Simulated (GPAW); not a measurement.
**Alpha-Ga2S3 ferroelectric layer monolayer in an electric field**

How does alpha-Ga2S3 ferroelectric layer monolayer screen a perpendicular field?

Program: GPAW 26.7.0. Level of theory: GPAW, PAW setups; layer in a repeated cell with vacuum, relaxation of atoms and in-plane cell, in the first sound run; inputs show where later runs differ. Results are calculated unless marked as measured.

## Step 1: The starting structure

The cell holds 5 atoms: 3 S and 2 Ga. Its edges and angles: a = 3.650 Å, b = 3.650 Å, c = 20.204 Å, α = 90.0°, β = 90.0°, γ = 120.0°. Vacuum lies along c.

## Step 2: Relaxation

The atoms are relaxed first, since the surface dipole, and with it the work function, follows the positions of the outer layers.

The input, run.py:

```python
import json
import numpy as np
from ase import Atoms
from ase.filters import FrechetCellFilter
from ase.optimize import BFGS
from gpaw import GPAW, PW

slab = Atoms(
    ['S', 'Ga', 'S', 'Ga', 'S'],
    positions=[
        [0.00000, 0.00000, 7.00000],
        [-0.00000, 2.10733, 8.12750],
        [-0.00000, 2.10733, 10.39750],
        [1.82500, 1.05366, 11.95429],
        [0.00000, 0.00000, 13.20429]],
    cell=[[3.65, 0.0, 0.0], [-1.825, 3.16099, 0.0], [0.0, 0.0, 20.2043]],
    pbc=[True, True, True])

slab.calc = GPAW(mode=PW(600), xc='PBE', kpts={'size': (9, 9, 1), 'gamma': True},
                 occupations={'name': 'fermi-dirac', 'width': 0.05}, nbands='200%',
                 convergence={'density': 1e-05}, maxiter=200,
                 symmetry={'tolerance': 1e-3}, txt='slab.txt')
result = {}
# The in-plane cell is free; stress needs a cell that repeats along all three vectors
path = []
opt = BFGS(FrechetCellFilter(slab, mask=[1, 1, 0, 0, 0, 1]), maxstep=0.2)
opt.attach(lambda: path.append((slab.get_potential_energy(), slab.positions.tolist(), slab.get_forces().tolist())))
result['relaxed'] = bool(opt.run(fmax=0.02, steps=45))
result['path'] = path
result['cell'] = slab.cell.tolist()
print('in-plane lattice', slab.cell.cellpar().round(4)[[0, 1, 5]])
energy = slab.get_potential_energy()
fermi = slab.calc.get_fermi_level()
v = slab.calc.get_electrostatic_potential().mean((0, 1)) - fermi
n = slab.calc.get_pseudo_density().mean((0, 1))
L = slab.cell[2, 2]
z = np.arange(len(v)) * L / len(v)
low, high = slab.positions[:, 2].min(), slab.positions[:, 2].max()
below, above = np.interp([low - 4.8, high + 4.8], z, v)
slopes = [np.interp(x, z, np.gradient(v, z)) for x in (low - 4.8, high + 4.8)]
eps = np.array([[slab.calc.get_eigenvalues(k, s) for k in range(len(slab.calc.get_ibz_k_points()))]
                for s in range(slab.calc.get_number_of_spins())]) - fermi
top, bottom = eps[eps < 0].max(), eps[eps > 0].min()
dipole = slab.get_dipole_moment()[2]
print(f'energy {energy:.4f} eV, Fermi level {fermi:.4f} eV, dipole {dipole:.5f} e A')
print(f'potential 4.8 A off the faces, from the Fermi level: lower {below:.4f} eV, upper {above:.4f} eV')
print(f'slope of the potential there: lower {slopes[0]:.5f}, upper {slopes[1]:.5f} eV/A')
print(f'nearest levels on the mesh: {top:.4f} and {bottom:.4f} eV')
print('magnetic moment', round(slab.get_magnetic_moment(), 3))
result.update(energy=energy, fermi=fermi, dipole=dipole, below=below, above=above, slopes=slopes, edges=[top, bottom],
              z=z.tolist(), v=v.tolist(), n=n.tolist(), positions=slab.positions.tolist(),
              forces=slab.get_forces(apply_constraint=False).tolist(), moments=slab.get_magnetic_moments().tolist())
json.dump(result, open('result.json', 'w'))
```

Run with:

```bash
$ OMP_NUM_THREADS=1 OPENBLAS_NUM_THREADS=1 python run.py
```

What it wrote:

```text
Step          Energy          fmax
BFGS:    0      -21.048632        0.887251
BFGS:    1      -21.067332        0.718992
BFGS:    2      -21.097750        0.286662
BFGS:    3      -21.100322        0.280227
BFGS:    4      -21.112863        0.251181
BFGS:    5      -21.114676        0.186655
BFGS:    6      -21.116921        0.066932
BFGS:    7      -21.117085        0.063106
BFGS:    8      -21.118258        0.040212
BFGS:    9      -21.118336        0.020461
BFGS:   10      -21.118349        0.009851
in-plane lattice [  3.6544   3.6544 120.    ]
energy -21.1183 eV, Fermi level -0.6933 eV, dipole -0.14985 e A
potential 4.8 A off the faces, from the Fermi level: lower 5.0243 eV, upper 5.5587 eV
slope of the potential there: lower -0.11578, upper -0.11584 eV/A
nearest levels on the mesh: -0.8808 and 0.7598 eV
magnetic moment 0.0
```

Wall time 5 min (1 thread of AMD EPYC 7B13 (Zen 3), shared host); peak memory 0.41 GiB.

Numbers from this step:

```yaml
dipole_along_the_normal: -0.1499 e·Å
levels_nearest_the_fermi_level_on_the_mesh: -0.8808, 0.7598 eV from the Fermi level
```

The electrostatic potential energy of an electron (without an applied field's), less the Fermi level, planar mean by z:

| z (Å) | electrostatic potential energy of an electron (without an applied field's), less the Fermi level, planar mean (eV) |
| --- | --- |
| 0.0 | 5.29 |
| 0.5 | 5.23 |
| 1.0 | 5.17 |
| 1.5 | 5.12 |
| 2.0 | 5.06 |
| 2.5 | 5.00 |
| 3.0 | 4.94 |
| 3.5 | 4.88 |
| 4.0 | 4.82 |
| 4.5 | 4.76 |
| 5.0 | 4.65 |
| 5.5 | 4.38 |
| 6.0 | 3.26 |
| 6.5 | -1.59 |
| 7.0 | -14.4 |
| 7.5 | -10.6 |
| 8.0 | -11.0 |
| 8.5 | -7.12 |
| 9.0 | 0.0930 |
| 9.5 | 1.73 |
| 10.0 | -4.57 |
| 10.5 | -12.1 |
| 11.0 | -3.04 |
| 11.5 | -5.21 |
| 12.0 | -9.84 |
| 12.5 | -6.93 |
| 13.0 | -13.5 |
| 13.5 | -4.13 |
| 14.0 | 3.60 |
| 14.5 | 5.44 |
| 15.0 | 5.78 |
| 15.5 | 5.81 |
| 16.0 | 5.77 |
| 16.5 | 5.72 |
| 17.0 | 5.66 |
| 17.5 | 5.60 |
| 18.0 | 5.55 |
| 18.5 | 5.49 |
| 19.0 | 5.43 |
| 19.5 | 5.37 |
| 20.0 | 5.31 |

The pseudo valence density, planar mean oscillates, so the rows of the table below give means over windows of 1.85 Å about each position, cut where the curve ends. Its maxima inside the range that stand out by 2 % of the span (Å: e/Å³): 7.4: 0.438, 8.8: 0.152, 10.1: 0.329, 10.8: 0.373, 12.6: 0.426, 13.3: 0.329. Its minima: 8.3: 0.0537, 9.1: 0.124, 10.4: 0.317, 12.0: 0.0606, 13.1: 0.318.

Table of pseudo valence density, planar mean by z; means over each step:

z (Å), pseudo valence density, planar mean (e/Å³) and a bar:
```
     2.78      0.000 
     4.63      0.003 
     6.48      0.215 #######################
     8.33      0.192 ####################
    10.18      0.283 ##############################
    12.03      0.249 ##########################
    13.88      0.177 ###################
    15.73      0.002 
    17.58      0.000
```

The relaxation lowered the energy of the cell by 0.0697 eV (energies extrapolated to zero smearing; the optimiser's log prints free energies). The largest force left on a free atom is 0.0099 eV/Å.

## Step 3: The slab's potential

With the geometry fixed, the planar mean of the potential gives the vacuum level on each side.

This step: GPAW, PAW setups; slab in vacuum (GPAW 26.7.0).

The cell differs from the one that the last finished run ended in (c 20.204 → 19.990 Å).

Changes to run.py since step 2:

```diff
@@ -3,4 +3,2 @@
 from ase import Atoms
-from ase.filters import FrechetCellFilter
-from ase.optimize import BFGS
 from gpaw import GPAW, PW
@@ -10,23 +8,16 @@
     positions=[
-        [0.00000, 0.00000, 7.00000],
-        [-0.00000, 2.10733, 8.12750],
-        [-0.00000, 2.10733, 10.39750],
-        [1.82500, 1.05366, 11.95429],
-        [0.00000, 0.00000, 13.20429]],
-    cell=[[3.65, 0.0, 0.0], [-1.825, 3.16099, 0.0], [0.0, 0.0, 20.2043]],
-    pbc=[True, True, True])
+        [0.00000, -0.00000, 7.00000],
+        [-0.00000, 2.10989, 8.06498],
+        [-0.00000, 2.10989, 10.30453],
+        [1.82722, 1.05494, 11.83906],
+        [-0.00000, 0.00000, 12.98972]],
+    cell=[[3.65444, -0.0, 0.0], [-1.82722, 3.16484, 0.0], [0.0, 0.0, 19.9897]],
+    pbc=[True, True, False])
 
-slab.calc = GPAW(mode=PW(600), xc='PBE', kpts={'size': (9, 9, 1), 'gamma': True},
+slab.calc = GPAW(mode=PW(400), xc='PBE', kpts={'size': (9, 9, 1), 'gamma': True},
                  occupations={'name': 'fermi-dirac', 'width': 0.05}, nbands='200%',
                  convergence={'density': 1e-05}, maxiter=200,
+                 poissonsolver={'dipolelayer': 'xy'},
                  symmetry={'tolerance': 1e-3}, txt='slab.txt')
 result = {}
-# The in-plane cell is free; stress needs a cell that repeats along all three vectors
-path = []
-opt = BFGS(FrechetCellFilter(slab, mask=[1, 1, 0, 0, 0, 1]), maxstep=0.2)
-opt.attach(lambda: path.append((slab.get_potential_energy(), slab.positions.tolist(), slab.get_forces().tolist())))
-result['relaxed'] = bool(opt.run(fmax=0.02, steps=45))
-result['path'] = path
-result['cell'] = slab.cell.tolist()
-print('in-plane lattice', slab.cell.cellpar().round(4)[[0, 1, 5]])
 energy = slab.get_potential_energy()
```

What it wrote:

```text
energy -21.0796 eV, Fermi level -0.6464 eV, dipole -0.09425 e A
potential 4.8 A off the faces, from the Fermi level: lower 4.5581 eV, upper 6.0290 eV
slope of the potential there: lower -0.00003, upper -0.00007 eV/A
nearest levels on the mesh: -0.8633 and 0.7419 eV
magnetic moment 0.0
```

It took 21 s on 1 thread; peak memory 0.2 GiB.

Numbers from this step:

```yaml
dipole_along_the_normal: -0.09425 e·Å
levels_nearest_the_fermi_level_on_the_mesh: -0.8633, 0.7419 eV from the Fermi level
upper_work_function: 6.029 eV
lower_work_function: 4.558 eV
upper_ionisation_energy: 6.892 eV
```

Electrostatic potential energy of an electron (without an applied field's), less the Fermi level, planar mean against z:

```
z (Å)  electrostatic potential energy of an electron (without an applied field's), less the Fermi level, planar mean (eV)
  0.0                                                                                                                5.29
  0.5                                                                                                                4.56
  1.0                                                                                                                4.56
  1.5                                                                                                                4.56
  2.0                                                                                                                4.56
  2.5                                                                                                                4.56
  3.0                                                                                                                4.56
  3.5                                                                                                                4.56
  4.0                                                                                                                4.55
  4.5                                                                                                                4.54
  5.0                                                                                                                4.48
  5.5                                                                                                                4.17
  6.0                                                                                                                2.71
  6.5                                                                                                               -3.60
  7.0                                                                                                               -15.5
  7.5                                                                                                               -9.77
  8.0                                                                                                               -11.2
  8.5                                                                                                               -5.43
  9.0                                                                                                               0.844
  9.5                                                                                                                1.27
 10.0                                                                                                               -7.02
 10.5                                                                                                               -10.3
 11.0                                                                                                               -2.55
 11.5                                                                                                               -6.57
 12.0                                                                                                               -9.36
 12.5                                                                                                               -7.32
 13.0                                                                                                               -13.7
 13.5                                                                                                               -1.80
 14.0                                                                                                                4.26
 14.5                                                                                                                5.66
 15.0                                                                                                                5.95
 15.5                                                                                                                6.01
 16.0                                                                                                                6.03
 16.5                                                                                                                6.03
 17.0                                                                                                                6.03
 17.5                                                                                                                6.03
 18.0                                                                                                                6.03
 18.5                                                                                                                6.03
 19.0                                                                                                                6.03
 19.5                                                                                                                6.03
```

The pseudo valence density, planar mean by z:

```csv
z (Å),"pseudo valence density, planar mean (e/Å³)"
0.00,0
0.62,0
1.04,0
1.67,0
2.08,9.1e-7
2.71,3.6e-6
3.12,1.3e-5
3.75,9.2e-5
4.37,6.2e-4
4.79,0.00224
5.41,0.0158
5.83,0.0576
6.46,0.270
6.87,0.328
7.50,0.426
8.12,0.0533
8.54,0.150
9.16,0.129
9.58,0.214
10.20,0.316
10.62,0.375
11.24,0.245
11.66,0.0867
12.29,0.343
12.91,0.346
13.33,0.327
13.95,0.104
14.37,0.0301
14.99,0.00423
15.41,0.00116
16.03,1.7e-4
16.66,2.5e-5
17.07,6.8e-6
17.70,8.7e-7
18.12,0
18.74,0
19.16,0
19.78,0
```

The layer is gapped, so the Fermi level lies somewhere inside the gap, set by smearing and numerics, and these work functions are no property of the material; the band edges below the vacuum level are. The potential is flat to 7.1e-5 eV/Å where it is read, so the vacuum is wide enough.

## Step 4: Field on

A uniform field along the normal polarises the slab; the atoms stay fixed, so this is the electronic response alone.

Changes to run.py since step 3:

```diff
@@ -4,2 +4,3 @@
 from gpaw import GPAW, PW
+from gpaw.external import ConstantElectricField
 
@@ -20,2 +21,3 @@
                  poissonsolver={'dipolelayer': 'xy'},
+                 external=ConstantElectricField(-0.2, [0, 0, 1]),
                  symmetry={'tolerance': 1e-3}, txt='slab.txt')
```

What it wrote:

```text
energy -21.1080 eV, Fermi level -0.6430 eV, dipole -0.19002 e A
potential 4.8 A off the faces, from the Fermi level: lower 3.8050 eV, upper 6.7793 eV
slope of the potential there: lower -0.00006, upper -0.00010 eV/A
nearest levels on the mesh: -0.8952 and 0.7752 eV
magnetic moment 0.0
```

The job ended after 50 s (1 thread; peak memory 0.29 GiB).

Numbers from this step:

| Item | Value |
| --- | --- |
| dipole along the normal | -0.1900 e·Å |
| levels nearest the Fermi level on the mesh | -0.8952, 0.7752 eV from the Fermi level |
| potential below the slab, the applied field's own ramp left out | 3.805 eV from the Fermi level |
| potential above the slab, the applied field's own ramp left out | 6.779 eV from the Fermi level |

The electrostatic potential energy of an electron (without an applied field's), less the Fermi level, planar mean by z:

```csv
z (Å),"electrostatic potential energy of an electron (without an applied field's), less the Fermi level, planar mean (eV)"
0.0,5.29
0.5,3.81
1.0,3.81
1.5,3.81
2.0,3.81
2.5,3.81
3.0,3.81
3.5,3.81
4.0,3.80
4.5,3.79
5.0,3.73
5.5,3.44
6.0,2.01
6.5,-4.23
7.0,-16.1
7.5,-10.2
8.0,-11.6
8.5,-5.71
9.0,0.645
9.5,1.16
10.0,-7.03
10.5,-10.2
11.0,-2.37
11.5,-6.30
12.0,-9.00
12.5,-6.87
13.0,-13.2
13.5,-1.16
14.0,4.95
14.5,6.39
15.0,6.69
15.5,6.76
16.0,6.77
16.5,6.78
17.0,6.78
17.5,6.78
18.0,6.78
18.5,6.78
19.0,6.78
19.5,6.78
```

The dipole is now -0.190 e Å, against -0.094 in the run without a field.

## Step 5: Field on

Changes to run.py since step 4:

```diff
@@ -21,3 +21,3 @@
                  poissonsolver={'dipolelayer': 'xy'},
-                 external=ConstantElectricField(-0.2, [0, 0, 1]),
+                 external=ConstantElectricField(-0.1, [0, 0, 1]),
                  symmetry={'tolerance': 1e-3}, txt='slab.txt')
```

What it wrote:

```text
energy -21.0914 eV, Fermi level -0.6441 eV, dipole -0.14201 e A
potential 4.8 A off the faces, from the Fermi level: lower 4.1807 eV, upper 6.4035 eV
slope of the potential there: lower -0.00004, upper -0.00009 eV/A
nearest levels on the mesh: -0.8796 and 0.7585 eV
magnetic moment 0.0
```

It took 50 s on 1 thread; peak memory 0.29 GiB.

Numbers from this step:

```yaml
dipole_along_the_normal: -0.1420 e·Å
levels_nearest_the_fermi_level_on_the_mesh: -0.8796, 0.7585 eV from the Fermi level
potential_below_the_slab_the_applied_field_s_own_ramp_left_out: 4.181 eV from the Fermi level
potential_above_the_slab_the_applied_field_s_own_ramp_left_out: 6.403 eV from the Fermi level
```

The electrostatic potential energy of an electron (without an applied field's), less the Fermi level, planar mean by z:

| z (Å) | electrostatic potential energy of an electron (without an applied field's), less the Fermi level, planar mean (eV) |
| --- | --- |
| 0.0 | 5.29 |
| 0.5 | 4.18 |
| 1.0 | 4.18 |
| 1.5 | 4.18 |
| 2.0 | 4.18 |
| 2.5 | 4.18 |
| 3.0 | 4.18 |
| 3.5 | 4.18 |
| 4.0 | 4.18 |
| 4.5 | 4.16 |
| 5.0 | 4.10 |
| 5.5 | 3.80 |
| 6.0 | 2.36 |
| 6.5 | -3.92 |
| 7.0 | -15.8 |
| 7.5 | -10.0 |
| 8.0 | -11.4 |
| 8.5 | -5.57 |
| 9.0 | 0.744 |
| 9.5 | 1.22 |
| 10.0 | -7.03 |
| 10.5 | -10.3 |
| 11.0 | -2.46 |
| 11.5 | -6.43 |
| 12.0 | -9.18 |
| 12.5 | -7.09 |
| 13.0 | -13.4 |
| 13.5 | -1.48 |
| 14.0 | 4.61 |
| 14.5 | 6.02 |
| 15.0 | 6.32 |
| 15.5 | 6.39 |
| 16.0 | 6.40 |
| 16.5 | 6.40 |
| 17.0 | 6.40 |
| 17.5 | 6.40 |
| 18.0 | 6.40 |
| 18.5 | 6.40 |
| 19.0 | 6.40 |
| 19.5 | 6.40 |

The dipole is now -0.142 e Å, against -0.094 in the run without a field.

## Step 6: In a field

Changes to run.py since step 5:

```diff
@@ -21,3 +21,3 @@
                  poissonsolver={'dipolelayer': 'xy'},
-                 external=ConstantElectricField(-0.1, [0, 0, 1]),
+                 external=ConstantElectricField(-0.05, [0, 0, 1]),
                  symmetry={'tolerance': 1e-3}, txt='slab.txt')
```

What it wrote:

```text
energy -21.0849 eV, Fermi level -0.6450 eV, dipole -0.11800 e A
potential 4.8 A off the faces, from the Fermi level: lower 4.3691 eV, upper 6.2160 eV
slope of the potential there: lower -0.00004, upper -0.00008 eV/A
nearest levels on the mesh: -0.8716 and 0.7501 eV
magnetic moment 0.0
```

Wall time 49 s (1 thread); peak memory 0.29 GiB.

[end of part 1 of 2]

[Logs are printed without paths, hosts, clocks, repeated set-up lines and the standing remarks that a program may print on its own settings, such as how far it seeks lower states.]

[Hosts, paths, dates, database ids (printed as entryN), source tags and the programs' standing remarks are cut or masked in the printed files.]
